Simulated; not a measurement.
**Simulated STM of Cu(100)-(3x1) missing row**

Wanted: filled- and empty-state images of Cu(100)-(3x1) missing row.

Calculated with an electronic-structure code; plane-wave DFT, PBE-D3(BJ), built-in PAW, in the first sound run; inputs show where later runs differ.

## Step 1: The starting structure

The cell holds 11 atoms: 11 Cu. Cell: a = 7.658 Å, b = 2.553 Å, c = 22.415 Å, α = 90.0°, β = 90.0°, γ = 90.0°. Vacuum lies along c.

## Step 2: Relaxing the slab

The structure is relaxed first, because levels and dipoles at a surface follow the positions of the outer atoms.

File input.yaml:

```yaml
crystal:
  lattice:
    - [7.6579664403, 0.0, 0.0]
    - [0.0, 2.5526554801, 0.0]
    - [0.0, 0.0, 22.415]
  atoms:
    - { symbol: Cu, position: [0.16666667, 0.5, 0.3792103502] }
    - { symbol: Cu, position: [0.5, 0.5, 0.3792103502] }
    - { symbol: Cu, position: [0.83333333, 0.5, 0.3792103502] }
    - { symbol: Cu, position: [0.0, 0.0, 0.4597367834] }
    - { symbol: Cu, position: [0.33333333, 0.0, 0.4597367834] }
    - { symbol: Cu, position: [0.66666667, 0.0, 0.4597367834] }
    - { symbol: Cu, position: [0.16666667, 0.5, 0.5402632166] }
    - { symbol: Cu, position: [0.5, 0.5, 0.5402632166] }
    - { symbol: Cu, position: [0.83333333, 0.5, 0.5402632166] }
    - { symbol: Cu, position: [0.0, 0.0, 0.6207896498] }
    - { symbol: Cu, position: [0.33333333, 0.0, 0.6207896498] }
kpoints:
  mp_grid: { grid: [4, 11, 1] }
hamiltonian:
  xc: pbe
  dispersion: d3bj
scf:
  occupations: { method: fermi_dirac, width: 0.1 }
  convergence: { dr2_threshold: 1.0e-08 }
efield:
  axis: 3
  dipole_correction: true
  ramp_position: 0.97
  ramp_width: 0.06
relax:
  f_tol: 0.015
  max_steps: 90
  constraints: [{ sites: [0, 1, 2, 3, 4, 5] }]
output:
  write_potential: true
  write_density: true
  volumetric_format: npy
```

Command:

```console
dft run input.yaml --threads 4 --pin off --max-ram 12288MiB --backend cpu --events-out ev --progress --plain --runs-dir out
```

Numbers of over 12 decimals in the logs are rounded to 6 here.

The log of the run:

```text
Engine: dft, aarch64-unknown-linux-gnu
Pseudopotentials: kind: paw
Pseudopotential: Cu, paw, valence charge 19, recommended cutoff 420 eV (normal), Cu.paw
Functional definition: PBE
  parameter kappa = 0.804
  parameter beta = 0.066725
  exchange = pbe_x(kappa = kappa, mu = beta*pi^2/3)
  correlation = pbe_c(beta = beta)
Crystal: 11 atoms, lattice volume = 438.172 Å³
Basis set: ecut = 420 eV, 8611 PW (Γ), exchange–correlation on 108×36×300 points (8 copies of the dense FFT grid, shifted against one another)
Bands: 126, of which v1, the nominal top of the filled ones, is band 105 counted from 1 (104 counted from 0)
Symmetry: 4 space group operations
Space group: Pmm2 (ITA 25), of the structure as read, at distance tolerance 7.6e-5 Å
k-points: 18 of 44
Non-local potential: Cu, projectors of the file, l = 0: 3, l = 1: 2, l = 2: 3, l = 3: 1
PAW form: soft (Blöchl's): semilocal exchange-correlation on the pseudo side does not see the compensation charge
PAW one-centre angular grid: Cu, 590 points (default); XC on 64 Gauss nodes
Initial density: superposition of atomic densities (neutral atoms: chi_scale 0, normalization atom), corrected by the library's trained network
Initial wavefunctions: pseudopotential atomic-orbital guess
Functional: x = pbe(κ = 0.804, μ = 0.219515), c = pbe(β = 0.066725)
SCF iter   1: F=—  HF=-72877.170598 eV  |F-HF|=—  |Δ(HF+E_count)|=         —  Δρ=2.04e-3  dr2=3.12e-2  ethr=1.77e-3  p=0.020 e·Å  D=8.44e-3 V/Å  ΔV_dip=-0.19 eV  dr2_dipole=3.75e-4  V_vac-E_F(+/−)=4.32/4.51 eV  ⟨swp⟩=7.7  Hψ=9622  notcnv=0  defer=80
efield: sawtooth ramp at fractional position 0.9700 (set: `efield.ramp_position`, or a place that a band, a saddle search or an elastic batch's reference lends), width 0.0600; the density the first Hamiltonian is built on has a dipole p = 0.020 e·Å; the dipole correction subtracts the counter field D = 8.44e-3 V/Å, which shifts the + side's vacuum level by -0.19 eV against the − side's; the planar-averaged density in the ramp window peaks in size at 5.3e-5 e/Å³
preconditioner: auto → LDOS  [metal: Δε(μ)=0.047 eV  Ē_g=7.737 eV  σ=0.100 eV  W_gap=0.12  n_scr=76 (ndim 8)  ℏωp=19.5 eV  f_vac=0.641  D(μ)=3.78/eV (n_scr^D=22)  β→1.0]
SCF iter   2: F=—  HF=-72877.197036 eV  |F-HF|=—  |Δ(HF+E_count)|=   2.64e-2  Δρ=4.43e-3  dr2=5.29e-2  ethr=1.49e-5  p=0.022 e·Å  D=8.93e-3 V/Å  ΔV_dip=-0.20 eV  dr2_dipole=1.02e-8  V_vac-E_F(+/−)=4.34/4.54 eV  ⟨swp⟩=3.1  Hψ=5121  notcnv=0  defer=166
SCF iter   3: F=—  HF=-72877.191382 eV  |F-HF|=—  |Δ(HF+E_count)|=   5.65e-3  Δρ=2.94e-3  dr2=2.04e-2  ethr=1.49e-5  p=0.020 e·Å  D=8.37e-3 V/Å  ΔV_dip=-0.19 eV  dr2_dipole=1.20e-5  V_vac-E_F(+/−)=4.36/4.55 eV  ⟨swp⟩=2.0  Hψ=4093  notcnv=0  defer=166
SCF iter   4: F=—  HF=-72877.186233 eV  |F-HF|=—  |Δ(HF+E_count)|=   5.15e-3  Δρ=4.13e-4  dr2=4.96e-4  ethr=9.76e-6  p=0.021 e·Å  D=8.52e-3 V/Å  ΔV_dip=-0.19 eV  dr2_dipole=9.29e-10  V_vac-E_F(+/−)=4.34/4.53 eV  ⟨swp⟩=2.0  Hψ=3120  notcnv=0  defer=166
SCF iter   5: F=—  HF=-72877.186153 eV  |F-HF|=—  |Δ(HF+E_count)|=   7.99e-5  Δρ=3.16e-4  dr2=3.08e-4  ethr=2.37e-7  p=0.021 e·Å  D=8.60e-3 V/Å  ΔV_dip=-0.19 eV  dr2_dipole=8.15e-8  V_vac-E_F(+/−)=4.34/4.54 eV  ⟨swp⟩=2.7  Hψ=4405  notcnv=0  defer=166
SCF iter   6: F=—  HF=-72877.186120 eV  |F-HF|=—  |Δ(HF+E_count)|=   3.34e-5  Δρ=5.00e-5  dr2=1.42e-5  ethr=1.47e-7  p=0.021 e·Å  D=8.72e-3 V/Å  ΔV_dip=-0.20 eV  dr2_dipole=1.20e-7  V_vac-E_F(+/−)=4.34/4.54 eV  ⟨swp⟩=2.0  Hψ=3074  notcnv=0  defer=166
SCF iter   7: F=—  HF=-72877.186242 eV  |F-HF|=—  |Δ(HF+E_count)|=   1.22e-4  Δρ=5.11e-5  dr2=8.50e-6  ethr=6.79e-9  p=0.021 e·Å  D=8.75e-3 V/Å  ΔV_dip=-0.20 eV  dr2_dipole=1.63e-8  V_vac-E_F(+/−)=4.34/4.54 eV  ⟨swp⟩=2.7  Hψ=3684  notcnv=0  defer=166
SCF iter   8: F=—  HF=-72877.186243 eV  |F-HF|=—  |Δ(HF+E_count)|=   7.49e-7  Δρ=2.07e-5  dr2=1.86e-6  ethr=4.06e-9  p=0.021 e·Å  D=8.77e-3 V/Å  ΔV_dip=-0.20 eV  dr2_dipole=1.07e-7  V_vac-E_F(+/−)=4.34/4.54 eV  ⟨swp⟩=2.0  Hψ=3116  notcnv=0  defer=166
SCF iter   9: F=—  HF=-72877.186243 eV  |F-HF|=—  |Δ(HF+E_count)|=   7.83e-7  Δρ=7.22e-6  dr2=2.82e-7  ethr=8.92e-10  p=0.021 e·Å  D=8.78e-3 V/Å  ΔV_dip=-0.20 eV  dr2_dipole=3.28e-8  V_vac-E_F(+/−)=4.34/4.54 eV  ⟨swp⟩=2.0  Hψ=3118  notcnv=0  defer=166
SCF iter  10: F=—  HF=-72877.186244 eV  |F-HF|=—  |Δ(HF+E_count)|=   4.38e-7  Δρ=5.10e-6  dr2=1.15e-7  ethr=1.35e-10  p=0.021 e·Å  D=8.80e-3 V/Å  ΔV_dip=-0.20 eV  dr2_dipole=1.55e-8  V_vac-E_F(+/−)=4.34/4.54 eV  ⟨swp⟩=2.2  Hψ=3182  notcnv=0  defer=166
SCF iter  11: F=—  HF=-72877.186244 eV  |F-HF|=—  |Δ(HF+E_count)|=   7.00e-8  Δρ=1.70e-6  dr2=1.85e-8  ethr=5.51e-11  p=0.021 e·Å  D=8.80e-3 V/Å  ΔV_dip=-0.20 eV  dr2_dipole=2.11e-9  V_vac-E_F(+/−)=4.34/4.54 eV  ⟨swp⟩=2.0  Hψ=3099  notcnv=0  defer=166
SCF iter  12: F=-72877.186244 eV  HF=-72877.186244 eV  |F-HF|=1.88e-8  |Δ(HF+E_count)|=   1.51e-8  Δρ=1.19e-6  dr2=4.83e-9  ethr=4.78e-12  p=0.021 e·Å  D=8.81e-3 V/Å  ΔV_dip=-0.20 eV  dr2_dipole=6.43e-11  V_vac-E_F(+/−)=4.34/4.54 eV  ⟨swp⟩=8.7  Hψ=13787  notcnv=0
SCF 1 converged in 12 iterations: F = -72877.186244 eV  dr2 = 4.83e-9
  greatest PAW one-centre occupation: 1.000 electrons in one spin orbital (limit 2), on the Cu atom at site 10 (counted from 0), in its partial waves of l = 0
relax step   1: F+E_penalty+E_count = -72877.18624401 eV  Δ(F+E_penalty+E_count) = +0.000e0 eV  max|allowed force component| = 4.851e-1 eV/Å  Δτ_max = 0.0000 Å  (12 SCF iters, accepted)
Initial density: handed on by an earlier stage of this run
Initial wavefunctions: those handed on with the density
iter 1 solved again at ethr=2.26e-5 eV; its pass at ethr=3.10e-3 eV (dr2=4.72e-2 eV) is discarded
SCF iter   1: F=—  HF=-72877.248606 eV  |F-HF|=—  |Δ(HF+E_count)|=         —  Δρ=3.93e-3  dr2=4.41e-2  ethr=2.26e-5  p=0.021 e·Å  D=8.81e-3 V/Å  ΔV_dip=-0.20 eV  dr2_dipole=9.64e-4  V_vac-E_F(+/−)=4.33/4.53 eV  ⟨swp⟩=2.0  Hψ=7704  notcnv=0  defer=181
efield: sawtooth ramp at fractional position 0.9700 (set: `efield.ramp_position`, or a place that a band, a saddle search or an elastic batch's reference lends), width 0.0600; the density the first Hamiltonian is built on has a dipole p = 0.021 e·Å; the dipole correction subtracts the counter field D = 8.81e-3 V/Å, which shifts the + side's vacuum level by -0.20 eV against the − side's; the planar-averaged density in the ramp window peaks in size at 3.1e-5 e/Å³
preconditioner: auto → LDOS  [metal: Δε(μ)=0.025 eV  Ē_g=7.777 eV  σ=0.100 eV  W_gap=0.06  n_scr=76 (ndim 8)  ℏωp=19.5 eV  f_vac=0.643  D(μ)=3.82/eV (n_scr^D=22)  β→1.0]
[...]
SCF iter  12: F=-72877.268453 eV  HF=-72877.268453 eV  |F-HF|=8.82e-8  |Δ(HF+E_count)|=   2.09e-7  Δρ=1.40e-6  dr2=5.59e-9  ethr=4.78e-12  p=0.019 e·Å  D=7.74e-3 V/Å  ΔV_dip=-0.17 eV  dr2_dipole=1.27e-11  V_vac-E_F(+/−)=4.35/4.52 eV  ⟨swp⟩=9.1  Hψ=15088  notcnv=0
SCF 3 converged in 12 iterations: F = -72877.268453 eV  dr2 = 5.59e-9
relax step   3: F+E_penalty+E_count = -72877.26845268 eV  Δ(F+E_penalty+E_count) = -3.187e-2 eV  max|allowed force component| = 3.277e-2 eV/Å  Δτ_max = 0.1019 Å  (12 SCF iters, accepted)
SCF iter   1: F=—  HF=-72877.268582 eV  |F-HF|=—  |Δ(HF+E_count)|=         —  Δρ=3.24e-4  dr2=2.71e-4  ethr=2.32e-6  p=0.019 e·Å  D=7.74e-3 V/Å  ΔV_dip=-0.17 eV  dr2_dipole=4.04e-6  V_vac-E_F(+/−)=4.35/4.52 eV  ⟨swp⟩=2.9  Hψ=4060  notcnv=0  defer=182
efield: sawtooth ramp at fractional position 0.9700 (set: `efield.ramp_position`, or a place that a band, a saddle search or an elastic batch's reference lends), width 0.0600; the density the first Hamiltonian is built on has a dipole p = 0.019 e·Å; the dipole correction subtracts the counter field D = 7.74e-3 V/Å, which shifts the + side's vacuum level by -0.17 eV against the − side's; the planar-averaged density in the ramp window peaks in size at 2.1e-5 e/Å³
preconditioner: auto → LDOS  [metal: Δε(μ)=0.020 eV  Ē_g=7.847 eV  σ=0.100 eV  W_gap=0.05  n_scr=76 (ndim 8)  ℏωp=19.5 eV  f_vac=0.647  D(μ)=3.77/eV (n_scr^D=22)  β→1.0]
SCF iter   2: F=—  HF=-72877.268581 eV  |F-HF|=—  |Δ(HF+E_count)|=   8.17e-7  Δρ=4.28e-4  dr2=5.04e-4  ethr=1.30e-7  p=0.019 e·Å  D=7.96e-3 V/Å  ΔV_dip=-0.18 eV  dr2_dipole=7.77e-6  V_vac-E_F(+/−)=4.34/4.52 eV  ⟨swp⟩=2.7  Hψ=4477  notcnv=0  defer=180
SCF iter   3: F=—  HF=-72877.268579 eV  |F-HF|=—  |Δ(HF+E_count)|=   1.71e-6  Δρ=3.99e-4  dr2=4.30e-4  ethr=1.30e-7  p=0.019 e·Å  D=7.65e-3 V/Å  ΔV_dip=-0.17 eV  dr2_dipole=8.03e-6  V_vac-E_F(+/−)=4.35/4.52 eV  ⟨swp⟩=2.7  Hψ=4096  notcnv=0  defer=180
SCF iter   4: F=—  HF=-72877.268513 eV  |F-HF|=—  |Δ(HF+E_count)|=   6.56e-5  Δρ=1.70e-4  dr2=7.70e-5  ethr=1.30e-7  p=0.019 e·Å  D=7.67e-3 V/Å  ΔV_dip=-0.17 eV  dr2_dipole=4.91e-7  V_vac-E_F(+/−)=4.35/4.52 eV  ⟨swp⟩=2.0  Hψ=3011  notcnv=0  defer=180
SCF iter   5: F=—  HF=-72877.268427 eV  |F-HF|=—  |Δ(HF+E_count)|=   8.66e-5  Δρ=4.48e-5  dr2=5.31e-6  ethr=3.68e-8  p=0.019 e·Å  D=7.71e-3 V/Å  ΔV_dip=-0.17 eV  dr2_dipole=9.24e-8  V_vac-E_F(+/−)=4.35/4.52 eV  ⟨swp⟩=2.0  Hψ=3116  notcnv=0  defer=180
SCF iter   6: F=—  HF=-72877.268613 eV  |F-HF|=—  |Δ(HF+E_count)|=   1.86e-4  Δρ=7.86e-6  dr2=2.42e-7  ethr=2.54e-9  p=0.019 e·Å  D=7.72e-3 V/Å  ΔV_dip=-0.17 eV  dr2_dipole=1.73e-8  V_vac-E_F(+/−)=4.35/4.52 eV  ⟨swp⟩=2.1  Hψ=3574  notcnv=0  defer=180
SCF iter   7: F=—  HF=-72877.268614 eV  |F-HF|=—  |Δ(HF+E_count)|=   4.90e-7  Δρ=3.00e-6  dr2=2.49e-8  ethr=1.16e-10  p=0.019 e·Å  D=7.73e-3 V/Å  ΔV_dip=-0.17 eV  dr2_dipole=1.99e-10  V_vac-E_F(+/−)=4.35/4.52 eV  ⟨swp⟩=2.3  Hψ=3715  notcnv=0  defer=180
SCF iter   8: F=-72877.268614 eV  HF=-72877.268614 eV  |F-HF|=6.89e-8  |Δ(HF+E_count)|=   1.21e-7  Δρ=1.31e-6  dr2=5.24e-9  ethr=4.78e-12  p=0.019 e·Å  D=7.73e-3 V/Å  ΔV_dip=-0.17 eV  dr2_dipole=6.01e-11  V_vac-E_F(+/−)=4.35/4.52 eV  ⟨swp⟩=9.1  Hψ=14737  notcnv=0
SCF 4 converged in 8 iterations: F = -72877.268614 eV  dr2 = 5.24e-9
  greatest PAW one-centre occupation: 1.000 electrons in one spin orbital (limit 2), on the Cu atom at site 9 (counted from 0), in its partial waves of l = 0
relax step   4: F+E_penalty+E_count = -72877.26861381 eV  Δ(F+E_penalty+E_count) = -1.611e-4 eV  max|allowed force component| = 4.295e-3 eV/Å  Δτ_max = 0.0059 Å  (8 SCF iters, accepted)
NSCF: frozen V_eff on 18 k-points
the band table was solved once a step of the walk had ended and its energy, with any forces and stress, was formed, with the checks that follow a solve (11950 applications of the Hamiltonian). They found nothing against the state; the energy, forces and stress were not computed again (output.eigenvalues in the input reference)
WARN: The output density's exchange-correlation potential varies sharply where the density is thin. Do not read a vacuum level from v_tot or v_xc, or from such a field of the output density. On a cell that repeats whose density bears no net charge and no dipole along the vacuum's axis use v_es (v_loc + v_h of the components); under efield.dipole_correction with no amplitude use v_es + v_field, which holds any externa [...]
SCF converged after 8 iterations
Free energy (F): -72877.268614 eV
Harris-Foulkes:  -72877.268614 eV  (|F-HF|=6.89e-8)
Internal energy: -72877.146745 eV  (E = F + TS)
E sigma→0 (E₀):  -72877.207680 eV
Entropy (-TS):   -0.121868 eV (-11.079 meV/atom)
Fermi energy:    1.894611 eV
Dipole field:    D = 0.007733 V/Å  (p = 0.018725 e·Å, saw-weighted, corrected)
Work function:   Φ+ = 4.3460 eV   Φ− = 4.5193 eV
Levels:          The Fermi level and band energies are counted from a zero that moves with the ramp; work functions are not
--- Per-component energies (eV) ---
  E_band       = -7015.140842
  E_kinetic    = 3297.000792
  E_local      = -424626.415749  (includes V_loc(G=0)·N_el)
  E_nonlocal   = 4310.740005
  E_hartree    = 208135.888514
  E_xc         = -976.454947
  E_vxc        = -1259.240563  (∫ρ·V_xc dr)
  E_paw        = -18312.784298  (= ΣΔE_a)
  E_vpaw       = -5009.468970  (= ΣTr[D̂ρ^β])
  E_aug_tail   = 0.003070  (compensation charges beyond the density's cutoff)
  E_efield     = 0.000072  (sawtooth field / dipole correction)
  E_vefield    = 0.453217  (∫n·V_field dr)
  E_ewald      = 155299.134283
  E_disp       = -4.258487  (pairwise vdW)
  E_smearing   = -0.121868  (= −TS)
  E_closure    = -0.000000  (closes the sum)
  Σ components = -72877.268614   (vs F -72877.268614, Δ=0.00e0)
--- Forces (eV/Å), atoms counted from 1 ---
  atom   1  Cu     0.00000000     0.00000000     0.26003209
  atom   2  Cu     0.02631712     0.00000000     0.25506792
  atom   3  Cu    -0.02631712     0.00000000     0.25506792
  atom   4  Cu    -0.09254021     0.00000000    -0.29375846
  atom   5  Cu     0.09254021     0.00000000    -0.29375846
  atom   6  Cu     0.00000000     0.00000000    -0.18205190
  atom   7  Cu     0.00000000     0.00000000    -0.00429513
  atom   8  Cu     0.00156804     0.00000000     0.00008725
  atom   9  Cu    -0.00156804     0.00000000     0.00008725
  atom  10  Cu     0.00326438     0.00000000     0.00174350
  atom  11  Cu    -0.00326438     0.00000000     0.00174350
  max |Σ_I F_I| component: 3.45e-5 eV/Å
--- Band table (eV; the first three rows and the last of 18) ---
  k-point 0: bands = [... 101 lower, 0.4259, 0.4260, 0.4441, 0.4903, 0.5205, 1.5613, 1.9027, 2.2896, ... 17 higher]
  k-point 1: bands = [... 101 lower, 0.3933, 0.4204, 0.4710, 0.6319, 0.7266, 1.9006, 2.1594, 2.6349, ... 17 higher]
  k-point 2: bands = [... 101 lower, 0.4663, 0.5075, 0.6531, 1.0373, 1.3431, 2.6429, 2.7910, 3.4467, ... 17 higher]
  k-point 17: bands = [... 101 lower, 2.0964, 2.5320, 3.0114, 3.1497, 3.3315, 3.9774, 4.3773, 4.9301, ... 17 higher]
--- Relaxed structure (4 steps of the walk, 4 accepted, 0 SCFs on fresh bases) ---
  F+E_penalty+E_count = -72877.26861381 eV   max|allowed force component| = 4.295e-3 eV/Å
  atoms:
    - { symbol: Cu, position: [0.166667, 0.5, 0.3792103502] }
    - { symbol: Cu, position: [0.500000, 0.5, 0.3792103502] }
    - { symbol: Cu, position: [0.833333, 0.5, 0.3792103502] }
    - { symbol: Cu, position: [1.6666666607429389e-9, 0.0, 0.459737] }
    - { symbol: Cu, position: [0.333333, 0.0, 0.459737] }
    - { symbol: Cu, position: [0.666667, 0.0, 0.459737] }
    - { symbol: Cu, position: [0.166667, 0.5, 0.537601] }
    - { symbol: Cu, position: [0.505714, 0.5, 0.540315] }
    - { symbol: Cu, position: [0.827619, 0.5, 0.540315] }
    - { symbol: Cu, position: [0.0029719, 0.0, 0.613679] }
    - { symbol: Cu, position: [0.330361, 0.0, 0.613679] }
```

It took 2.3 min on 4 threads of Arm Neoverse V1, shared host; peak memory 1.6 GiB; 8.9 min of CPU time.

The steps of the relaxation:

| step | energy less that of the first step (eV) | largest force component (eV/Å) |
| --- | --- | --- |
| 1 | 0.0000 | 0.4851 |
| 2 | -0.0503 | 0.3000 |
| 3 | -0.0822 | 0.0328 |
| 4 | -0.0824 | 0.0043 |

Forces are held to the 4 operations that the run works with; a distortion that breaks them can't arise in this run.

The atoms that moved most (Å):

| atom | dx | dy | dz | length |
| --- | --- | --- | --- | --- |
| Cu10 | 0.023 | 0.000 | -0.159 | 0.161 |
| Cu11 | -0.023 | 0.000 | -0.159 | 0.161 |
| Cu7 | 0.000 | 0.000 | -0.060 | 0.060 |
| Cu8 | 0.044 | 0.000 | 0.001 | 0.044 |
| Cu9 | -0.044 | 0.000 | 0.001 | 0.044 |

Numbers from this step:

* energy at zero smearing: -72877.2077 eV
* work function, upper face: 4.346 eV
* work function, lower face: 4.519 eV
* dipole along the normal: 0.01873 e·Å
* step between the vacuum levels: -0.1733 eV

The relaxation took 4 steps and lowered the energy by 0.082 eV; the largest force on the free atoms ends at 0.0043 eV/Å.

The work function of the upper face is 4.35 eV.

[end of part 1 of 4]

[Logs are printed without paths, hosts, clocks, repeated set-up lines and the standing remarks that a program may print on its own settings, such as how far it seeks lower states.]

[Hosts, paths, dates, database ids (printed as entryN), source tags and the programs' standing remarks are cut or masked in the printed files.]
